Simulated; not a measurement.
# Calculated records

### A ladder of settings on C(111) slab, H on the bottom face (261 atoms)

The cell holds 261 atoms: 252 C and 9 H. Cell: a = 7.567 Å, b = 7.567 Å, c = 40.377 Å, α = 90.0°, β = 90.0°, γ = 120.0°. It derives from C (diamond-structure). diamond-structure C (a = 3.567 A), (111) slab of 28 atomic planes, 3 x 3 surface cells, H on the broken bonds of the bottom face, 12 A of vacuum; displaced by a Gaussian of 0.02 A. Regions: slab, 252 atoms (252 C); hydrogen, 9 atoms (9 H). Vacuum lies along c.

| Quantity | Value |
| --- | --- |
| method | Kohn-Sham DFT, PBE+D3(BJ), PAW (set soft_2), plane waves (and 2 further levels or steps) |
| program | unnamed code |
| settings of one run | cutoff 420 eV, 2×2×1 k-mesh, Gaussian occupations, smearing width 0.05 eV, threads 8, repeats 1×1×1 |
| cost | 6 runs, 11 min in all on 8 threads of AMD EPYC 9R45, shared host (the runs of this entry) |
| notes | The program’s warnings: slots ram shed and xc potential rough in thin density. At 261 atoms the run with support functions medium takes roughly 1.4 times the time of plane waves (whose run also made extra analyses, so the like-for-like ratio is larger), in 31 SCF cycles against 32. 17 levels are partly filled, by over 2 % (on the run’s k-points): no clear gap opens at this level. Levels of broken or missing bonds inside a gap of the host would look the same. The geometry was built by rule, was displaced at random and isn’t relaxed at this level: its force components are 1.2 eV/Å r.m.s. Beside vacuum, support functions can miss their usual error bounds without a warning. The main run has no spin polarisation, so any moments at edges, vacancies or dangling bonds can’t form in it. The electron count is odd and the run has no spin polarisation. |
| free energy per atom | -242.7805 eV/atom |
| r.m.s. force component | 1.183 eV/Å |
| wall time of the 6 DFT runs | 11 min |

Tightening the reference moves its forces by 0.0019 % with the preset high at the same cutoff, within the tolerance. No finished run tests a higher cutoff or a denser k-mesh on its own, so convergence there is open, and in a cell without a clear gap sampling can be the largest error. Of the other numerical variants, support functions medium (0.15 %) stays within 1 % of the reference; kpoints.mp_grid.grid = [1, 1, 1] and scf.n_extra_bands = 16 (11 %) and cutoff 200 eV (22 %) lie over 1 %. The change to functional revPBE+D3(BJ) moves the forces by 18 meV/Å r.m.s. (1.5 %).

[Hosts, paths, dates, database ids (printed as entryN), source tags and the programs' standing remarks are cut or masked in the printed files.]
